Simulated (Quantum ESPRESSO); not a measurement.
# Complex bands of SrTiO3 (cubic perovskite type) under compression and tension, part 4 of 5

How does squeezing or stretching SrTiO3 (cubic perovskite type) change its quality as a tunnel barrier?

Quantum ESPRESSO 7.5; plane-wave DFT, PBE, GBRV ultrasoft pseudopotentials.

So far. Step 6 (Self-consistent run, a = 3.822 Å): The run needed 12 iterations to bring the estimated error under 1e-09 Ry.

## (12) SCF with pw.x, a = 3.999 Å

The input, a5.scf.in:

```
&control
  prefix = 'a5.scf'
  outdir = './out'
  pseudo_dir = './pseudo'
  calculation = 'scf'
  tprnfor = .true.
/
&system
  ibrav = 0
  nat = 5
  ntyp = 3
  ecutwfc = 40
  ecutrho = 200
  occupations = 'fixed'
  nbnd = 24
/
&electrons
  conv_thr = 1e-09
  mixing_beta = 0.6
  electron_maxstep = 120
/
ATOMIC_SPECIES
  Sr  87.6200  sr_pbe_v1.uspp.F.UPF
  O   15.9990  o_pbe_v1.2.uspp.F.UPF
  Ti  47.8670  ti_pbe_v1.4.uspp.F.UPF
CELL_PARAMETERS angstrom
  3.99900000000000 0.00000000000000 0.00000000000000
  0.00000000000000 3.99900000000000 0.00000000000000
  0.00000000000000 0.00000000000000 3.99900000000000
ATOMIC_POSITIONS crystal
  Sr  0.000000000000 0.000000000000 0.000000000000
  O   0.500000000000 0.500000000000 0.000000000000
  Ti  0.500000000000 0.500000000000 0.500000000000
  O   0.500000000000 0.000000000000 0.500000000000
  O   0.000000000000 0.500000000000 0.500000000000
K_POINTS automatic
  6 6 6 0 0 0
```

Run with:

```bash
> OMP_NUM_THREADS=1 mpirun -n 4 pw.x -nk 4 -in a5.scf.in > a5.scf.out
```

Log:

```text
[banner, memory and clock lines left out]
Program PWSCF v.7.5 starts
[...]
Message from routine setup:
[...]
number of electrons       =        40.00
     number of Kohn-Sham states=           24
     kinetic-energy cutoff     =      40.0000  Ry
     charge density cutoff     =     200.0000  Ry
[...]
number of k points=    20
[...]
Dense  grid:    20479 G-vectors     FFT dimensions: (  36,  36,  36)
[...]
negative rho (up, down):  6.446E-02 0.000E+00
     Starting wfcs are   35 randomized atomic wfcs
[...]
negative rho (up, down):  6.311E-02 0.000E+00
[...]
estimated scf accuracy    <       0.97602219 Ry
[...]
negative rho (up, down):  6.292E-02 0.000E+00
[...]
estimated scf accuracy    <       7.48507850 Ry
[...]
negative rho (up, down):  6.402E-02 0.000E+00
[...]
estimated scf accuracy    <       0.22853523 Ry
[...]
negative rho (up, down):  6.480E-02 0.000E+00
[...]
estimated scf accuracy    <       0.07876683 Ry
[...]
negative rho (up, down):  6.499E-02 0.000E+00
[...]
estimated scf accuracy    <       0.00293659 Ry
[...]
negative rho (up, down):  6.496E-02 0.000E+00
[...]
estimated scf accuracy    <       0.00020119 Ry
[...]
negative rho (up, down):  6.495E-02 0.000E+00
[...]
estimated scf accuracy    <       0.00000463 Ry
[...]
negative rho (up, down):  6.496E-02 0.000E+00
[...]
estimated scf accuracy    <       0.00000991 Ry
[...]
negative rho (up, down):  6.496E-02 0.000E+00
[...]
estimated scf accuracy    <          4.8E-09 Ry
[...]
negative rho (up, down):  6.496E-02 0.000E+00
[...]
estimated scf accuracy    <          3.6E-09 Ry
[...]
negative rho (up, down):  6.496E-02 0.000E+00
[...]
highest occupied, lowest unoccupied level (ev):     9.0881   10.8349
!    total energy              =    -287.00907748 Ry
     estimated scf accuracy    <          5.1E-10 Ry
[...]
one-electron contribution =     -84.13450528 Ry
     hartree contribution      =      62.91012282 Ry
     xc contribution           =     -58.27305837 Ry
     ewald contribution        =    -207.51163664 Ry
     convergence has been achieved in  11 iterations
     negative rho (up, down):  6.496E-02 0.000E+00
[...]
Total force =     0.000000     Total SCF correction =     0.000000
[...]
```

The job ended after 7 s (4 MPI ranks of Intel Xeon at 2.70GHz, shared host; peak memory 0.33 GiB; 26 s of CPU time).

Read from the output:

| Property | Result |
| --- | --- |
| free energy | -3904.9574 eV |
| valence top, on the run's zero | 9.088 eV |
| conduction bottom, on the run's zero | 10.83 eV |
| gap by band count | 1.747 eV |

## (13) Complex band structure, a = 3.999 Å

The input, a5.cbs.in:

```
&inputcond
  outdir = './out'
  prefixl = 'a5.scf'
  band_file = 'a5.cbs'
  ikind = 0
  ewind = 4.0
  epsproj = 1e-05
  nz1 = 7
  energy0 = 4.5
  denergy = -0.1
/
3
  0.00000000 0.00000000 1.00000000
  0.50000000 0.00000000 1.00000000
  0.50000000 0.50000000 1.00000000
56
```

Run with:

```bash
> OMP_NUM_THREADS=1 mpirun -n 4 pwcond.x -in a5.cbs.in > a5.cbs.out
```

Log:

```text
[banner, memory and clock lines left out]
Program PWCOND v.7.5 starts
[citation notice left out]

[...]
./out/a5.scf.save/

[...]
negative rho (up, down):  6.496E-02 0.000E+00
     Reading collected, re-writing distributed wavefunctions

===== INPUT FILE containing the left lead =====

     GEOMETRY:

     lattice parameter (alat)  =       7.5570  a.u.
     the volume                =     431.5696 (a.u.)^3
     the cross section         =      57.1085 (a.u.)^2
     l of the unit cell        =       1.0000 (alat)
[...]
Right moving states:
   k1(2pi/a)   k2(2pi/a)   E-Ef (eV)
   0.1856095  -0.0000000  -0.9000000
   0.1856095  -0.0000000  -0.9000000
 Left moving states:
   k1(2pi/a)   k2(2pi/a)   E-Ef (eV)
  -0.1856095  -0.0000000  -0.9000000
  -0.1856095  -0.0000000  -0.9000000

---  E-Ef =   -1.0000000  k =    0.5000000   0.5000000
---  ie =         56  ik =          3
 Nchannels of the left tip =            2
 Right moving states:
   k1(2pi/a)   k2(2pi/a)   E-Ef (eV)
   0.1634301  -0.0000000  -1.0000000
   0.1634301  -0.0000000  -1.0000000
 Left moving states:
   k1(2pi/a)   k2(2pi/a)   E-Ef (eV)
  -0.1634014  -0.0000000  -1.0000000
  -0.1634014  -0.0000000  -1.0000000

[...]
```

It took 2.9 min on 4 MPI ranks; peak memory 0.31 GiB.

This step gave:

- peak of the smallest κ at the zone centre: 0.244 Å⁻¹
- peak of the smallest κ at (1/2, 0): 0.282 Å⁻¹
- peak of the smallest κ at (1/2, 1/2): 0.332 Å⁻¹

## (14) Self-consistent run, a = 4.058 Å

a6.scf.in, as its differences from the input of step 12:

```diff
@@ -1,3 +1,3 @@
 &control
-  prefix = 'a5.scf'
+  prefix = 'a6.scf'
   outdir = './out'
@@ -26,5 +26,5 @@
 CELL_PARAMETERS angstrom
-  3.99900000000000 0.00000000000000 0.00000000000000
-  0.00000000000000 3.99900000000000 0.00000000000000
-  0.00000000000000 0.00000000000000 3.99900000000000
+  4.05800000000000 0.00000000000000 0.00000000000000
+  0.00000000000000 4.05800000000000 0.00000000000000
+  0.00000000000000 0.00000000000000 4.05800000000000
 ATOMIC_POSITIONS crystal
```

Run with:

```bash
> OMP_NUM_THREADS=1 mpirun -n 4 pw.x -nk 4 -in a6.scf.in > a6.scf.out
```

Log:

```text
[banner, memory and clock lines left out]
Program PWSCF v.7.5 starts
[...]
Message from routine setup:
[...]
number of electrons       =        40.00
     number of Kohn-Sham states=           24
     kinetic-energy cutoff     =      40.0000  Ry
     charge density cutoff     =     200.0000  Ry
[...]
number of k points=    20
[...]
Dense  grid:    21559 G-vectors     FFT dimensions: (  36,  36,  36)
[...]
negative rho (up, down):  6.545E-02 0.000E+00
     Starting wfcs are   35 randomized atomic wfcs
[...]
negative rho (up, down):  6.407E-02 0.000E+00
[...]
estimated scf accuracy    <       0.99045496 Ry
[...]
negative rho (up, down):  6.376E-02 0.000E+00
[...]
estimated scf accuracy    <      12.15718707 Ry
[...]
negative rho (up, down):  6.487E-02 0.000E+00
[...]
estimated scf accuracy    <       0.27199653 Ry
[...]
negative rho (up, down):  6.569E-02 0.000E+00
[...]
estimated scf accuracy    <       0.11893885 Ry
[...]
negative rho (up, down):  6.592E-02 0.000E+00
[...]
estimated scf accuracy    <       0.01503067 Ry
[...]
negative rho (up, down):  6.591E-02 0.000E+00
[...]
estimated scf accuracy    <       0.00060804 Ry
[...]
negative rho (up, down):  6.593E-02 0.000E+00
[...]
estimated scf accuracy    <       0.00001160 Ry
[...]
negative rho (up, down):  6.593E-02 0.000E+00
[...]
estimated scf accuracy    <       0.00001006 Ry
[...]
negative rho (up, down):  6.594E-02 0.000E+00
[...]
estimated scf accuracy    <       0.00000081 Ry
[...]
negative rho (up, down):  6.593E-02 0.000E+00
[...]
estimated scf accuracy    <       0.00000018 Ry
[...]
negative rho (up, down):  6.593E-02 0.000E+00
[...]
estimated scf accuracy    <          1.4E-09 Ry
[...]
negative rho (up, down):  6.593E-02 0.000E+00
[...]
highest occupied, lowest unoccupied level (ev):     8.5210   10.1790
!    total energy              =    -286.99607100 Ry
     estimated scf accuracy    <          7.2E-10 Ry
[...]
one-electron contribution =     -88.53230747 Ry
     hartree contribution      =      64.17691679 Ry
     xc contribution           =     -58.14609310 Ry
     ewald contribution        =    -204.49458722 Ry
     convergence has been achieved in  12 iterations
     negative rho (up, down):  6.593E-02 0.000E+00
[...]
Total force =     0.000000     Total SCF correction =     0.000000
[...]
```

It took 6.9 s on 4 MPI ranks; peak memory 0.33 GiB; 26 s of CPU time.

This step gave:

| Quantity | Value |
| --- | --- |
| free energy | -3904.7805 eV |
| valence top, on the run's zero | 8.521 eV |
| conduction bottom, on the run's zero | 10.18 eV |
| gap by band count | 1.658 eV |

## (15) Complex band structure, a = 4.058 Å

a6.cbs.in, as its differences from the input of step 13:

```diff
@@ -2,4 +2,4 @@
   outdir = './out'
-  prefixl = 'a5.scf'
-  band_file = 'a5.cbs'
+  prefixl = 'a6.scf'
+  band_file = 'a6.cbs'
   ikind = 0
```

Run with:

```bash
> OMP_NUM_THREADS=1 mpirun -n 4 pwcond.x -in a6.cbs.in > a6.cbs.out
```

Log:

```text
[banner, memory and clock lines left out]
Program PWCOND v.7.5 starts
[citation notice left out]

[...]
./out/a6.scf.save/

[...]
negative rho (up, down):  6.593E-02 0.000E+00
     Reading collected, re-writing distributed wavefunctions

===== INPUT FILE containing the left lead =====

     GEOMETRY:

     lattice parameter (alat)  =       7.6685  a.u.
     the volume                =     450.9545 (a.u.)^3
     the cross section         =      58.8060 (a.u.)^2
     l of the unit cell        =       1.0000 (alat)
[...]
Right moving states:
   k1(2pi/a)   k2(2pi/a)   E-Ef (eV)
   0.1761106  -0.0000000  -0.9000000
   0.1761106  -0.0000000  -0.9000000
 Left moving states:
   k1(2pi/a)   k2(2pi/a)   E-Ef (eV)
  -0.1761106  -0.0000000  -0.9000000
  -0.1761106  -0.0000000  -0.9000000

---  E-Ef =   -1.0000000  k =    0.5000000   0.5000000
---  ie =         56  ik =          3
 Nchannels of the left tip =            2
 Right moving states:
   k1(2pi/a)   k2(2pi/a)   E-Ef (eV)
   0.1531428  -0.0000000  -1.0000000
   0.1531428  -0.0000000  -1.0000000
 Left moving states:
   k1(2pi/a)   k2(2pi/a)   E-Ef (eV)
  -0.1531428  -0.0000000  -1.0000000
  -0.1531428  -0.0000000  -1.0000000

[...]
```

Run time: 3.2 min. Hardware: 4 MPI ranks; peak memory 0.32 GiB.

Numbers from this step:

| Property | Result |
| --- | --- |
| peak of the smallest κ at the zone centre | 0.243 Å⁻¹ |
| peak of the smallest κ at (1/2, 0) | 0.279 Å⁻¹ |
| peak of the smallest κ at (1/2, 1/2) | 0.325 Å⁻¹ |

## (16) Ground state, a = 4.117 Å

a7.scf.in, as its differences from the input of step 14:

```diff
@@ -1,3 +1,3 @@
 &control
-  prefix = 'a6.scf'
+  prefix = 'a7.scf'
   outdir = './out'
@@ -26,5 +26,5 @@
 CELL_PARAMETERS angstrom
-  4.05800000000000 0.00000000000000 0.00000000000000
-  0.00000000000000 4.05800000000000 0.00000000000000
-  0.00000000000000 0.00000000000000 4.05800000000000
+  4.11700000000000 0.00000000000000 0.00000000000000
+  0.00000000000000 4.11700000000000 0.00000000000000
+  0.00000000000000 0.00000000000000 4.11700000000000
 ATOMIC_POSITIONS crystal
```

Run with:

```bash
> OMP_NUM_THREADS=1 mpirun -n 4 pw.x -nk 4 -in a7.scf.in > a7.scf.out
```

Log:

```text
[banner, memory and clock lines left out]
Program PWSCF v.7.5 starts
[...]
Message from routine setup:
[...]
number of electrons       =        40.00
     number of Kohn-Sham states=           24
     kinetic-energy cutoff     =      40.0000  Ry
     charge density cutoff     =     200.0000  Ry
[...]
number of k points=    20
[...]
Dense  grid:    22575 G-vectors     FFT dimensions: (  36,  36,  36)
[...]
negative rho (up, down):  6.633E-02 0.000E+00
     Starting wfcs are   35 randomized atomic wfcs
[...]
negative rho (up, down):  6.494E-02 0.000E+00
[...]
estimated scf accuracy    <       1.00950079 Ry
[...]
negative rho (up, down):  6.454E-02 0.000E+00
[...]
estimated scf accuracy    <      15.90266647 Ry
[...]
negative rho (up, down):  6.566E-02 0.000E+00
[...]
estimated scf accuracy    <       0.29149110 Ry
[...]
negative rho (up, down):  6.650E-02 0.000E+00
[...]
estimated scf accuracy    <       0.13973977 Ry
[...]
negative rho (up, down):  6.676E-02 0.000E+00
[...]
estimated scf accuracy    <       0.02542406 Ry
[...]
negative rho (up, down):  6.678E-02 0.000E+00
[...]
estimated scf accuracy    <       0.00191887 Ry
[...]
negative rho (up, down):  6.680E-02 0.000E+00
[...]
estimated scf accuracy    <       0.00002271 Ry
[...]
negative rho (up, down):  6.681E-02 0.000E+00
[...]
estimated scf accuracy    <       0.00009399 Ry
[...]
negative rho (up, down):  6.681E-02 0.000E+00
[...]
estimated scf accuracy    <       0.00000482 Ry
[...]
negative rho (up, down):  6.681E-02 0.000E+00
[...]
estimated scf accuracy    <       0.00000067 Ry
[...]
negative rho (up, down):  6.681E-02 0.000E+00
[...]
estimated scf accuracy    <       0.00000044 Ry
[...]
negative rho (up, down):  6.681E-02 0.000E+00
[...]
estimated scf accuracy    <       0.00000001 Ry
[...]
negative rho (up, down):  6.681E-02 0.000E+00
[...]
estimated scf accuracy    <          6.4E-09 Ry
[...]
negative rho (up, down):  6.681E-02 0.000E+00
[...]
estimated scf accuracy    <          1.1E-09 Ry
[...]
negative rho (up, down):  6.681E-02 0.000E+00
[...]
highest occupied, lowest unoccupied level (ev):     7.9855    9.5551
!    total energy              =    -286.97607689 Ry
     estimated scf accuracy    <          2.2E-10 Ry
[...]
one-electron contribution =     -92.82768600 Ry
     hartree contribution      =      65.44372739 Ry
     xc contribution           =     -58.02810689 Ry
     ewald contribution        =    -201.56401140 Ry
     convergence has been achieved in  15 iterations
     negative rho (up, down):  6.681E-02 0.000E+00
[...]
Total force =     0.000000     Total SCF correction =     0.000000
[...]
```

It took 9.4 s on 4 MPI ranks; peak memory 0.34 GiB.

Read from the output:

```
free energy                          : -3904.5084 eV
valence top, on the run's zero       : 7.986 eV
conduction bottom, on the run's zero : 9.555 eV
gap by band count                    : 1.570 eV
```

## (17) Complex bands with pwcond.x, a = 4.117 Å

a7.cbs.in, as its differences from the input of step 15:

```diff
@@ -2,4 +2,4 @@
   outdir = './out'
-  prefixl = 'a6.scf'
-  band_file = 'a6.cbs'
+  prefixl = 'a7.scf'
+  band_file = 'a7.cbs'
   ikind = 0
```

Run with:

```bash
> OMP_NUM_THREADS=1 mpirun -n 4 pwcond.x -in a7.cbs.in > a7.cbs.out
```

Log:

```text
[banner, memory and clock lines left out]
Program PWCOND v.7.5 starts
[citation notice left out]

[...]
./out/a7.scf.save/

[...]
negative rho (up, down):  6.681E-02 0.000E+00
     Reading collected, re-writing distributed wavefunctions

===== INPUT FILE containing the left lead =====

     GEOMETRY:

     lattice parameter (alat)  =       7.7800  a.u.
     the volume                =     470.9114 (a.u.)^3
     the cross section         =      60.5284 (a.u.)^2
     l of the unit cell        =       1.0000 (alat)
[...]
Right moving states:
   k1(2pi/a)   k2(2pi/a)   E-Ef (eV)
   0.1660970  -0.0000000  -0.9000000
   0.1660970  -0.0000000  -0.9000000
 Left moving states:
   k1(2pi/a)   k2(2pi/a)   E-Ef (eV)
  -0.1660971  -0.0000000  -0.9000000
  -0.1660971  -0.0000000  -0.9000000

---  E-Ef =   -1.0000000  k =    0.5000000   0.5000000
---  ie =         56  ik =          3
 Nchannels of the left tip =            2
 Right moving states:
   k1(2pi/a)   k2(2pi/a)   E-Ef (eV)
   0.1422927  -0.0000000  -1.0000000
   0.1422927  -0.0000000  -1.0000000
 Left moving states:
   k1(2pi/a)   k2(2pi/a)   E-Ef (eV)
  -0.1422928  -0.0000000  -1.0000000
  -0.1422928  -0.0000000  -1.0000000

[...]
```

The job ended after 3.6 min (4 MPI ranks; peak memory 0.33 GiB).

This step gave:

| Item | Value |
| --- | --- |
| peak of the smallest κ at the zone centre | 0.236 Å⁻¹ |
| energy of the peak at the zone centre | 0.8 eV |
| peak of the smallest κ at (1/2, 0) | 0.273 Å⁻¹ |
| peak of the smallest κ at (1/2, 1/2) | 0.319 Å⁻¹ |

(Continued in part 5 of 5.)

[Logs are printed without paths, hosts, clocks, repeated set-up lines and the standing remarks that a program may print on its own settings, such as how far it seeks lower states.]

[Hosts, paths, dates, database ids (printed as entryN), source tags and the programs' standing remarks are cut or masked in the printed files.]

[Maps of the electrostatic potential energy from the unnamed code leave out the sawtooth potential of an applied field or a dipole correction, so their vacuum need not be flat; planar profiles and work functions include it.]
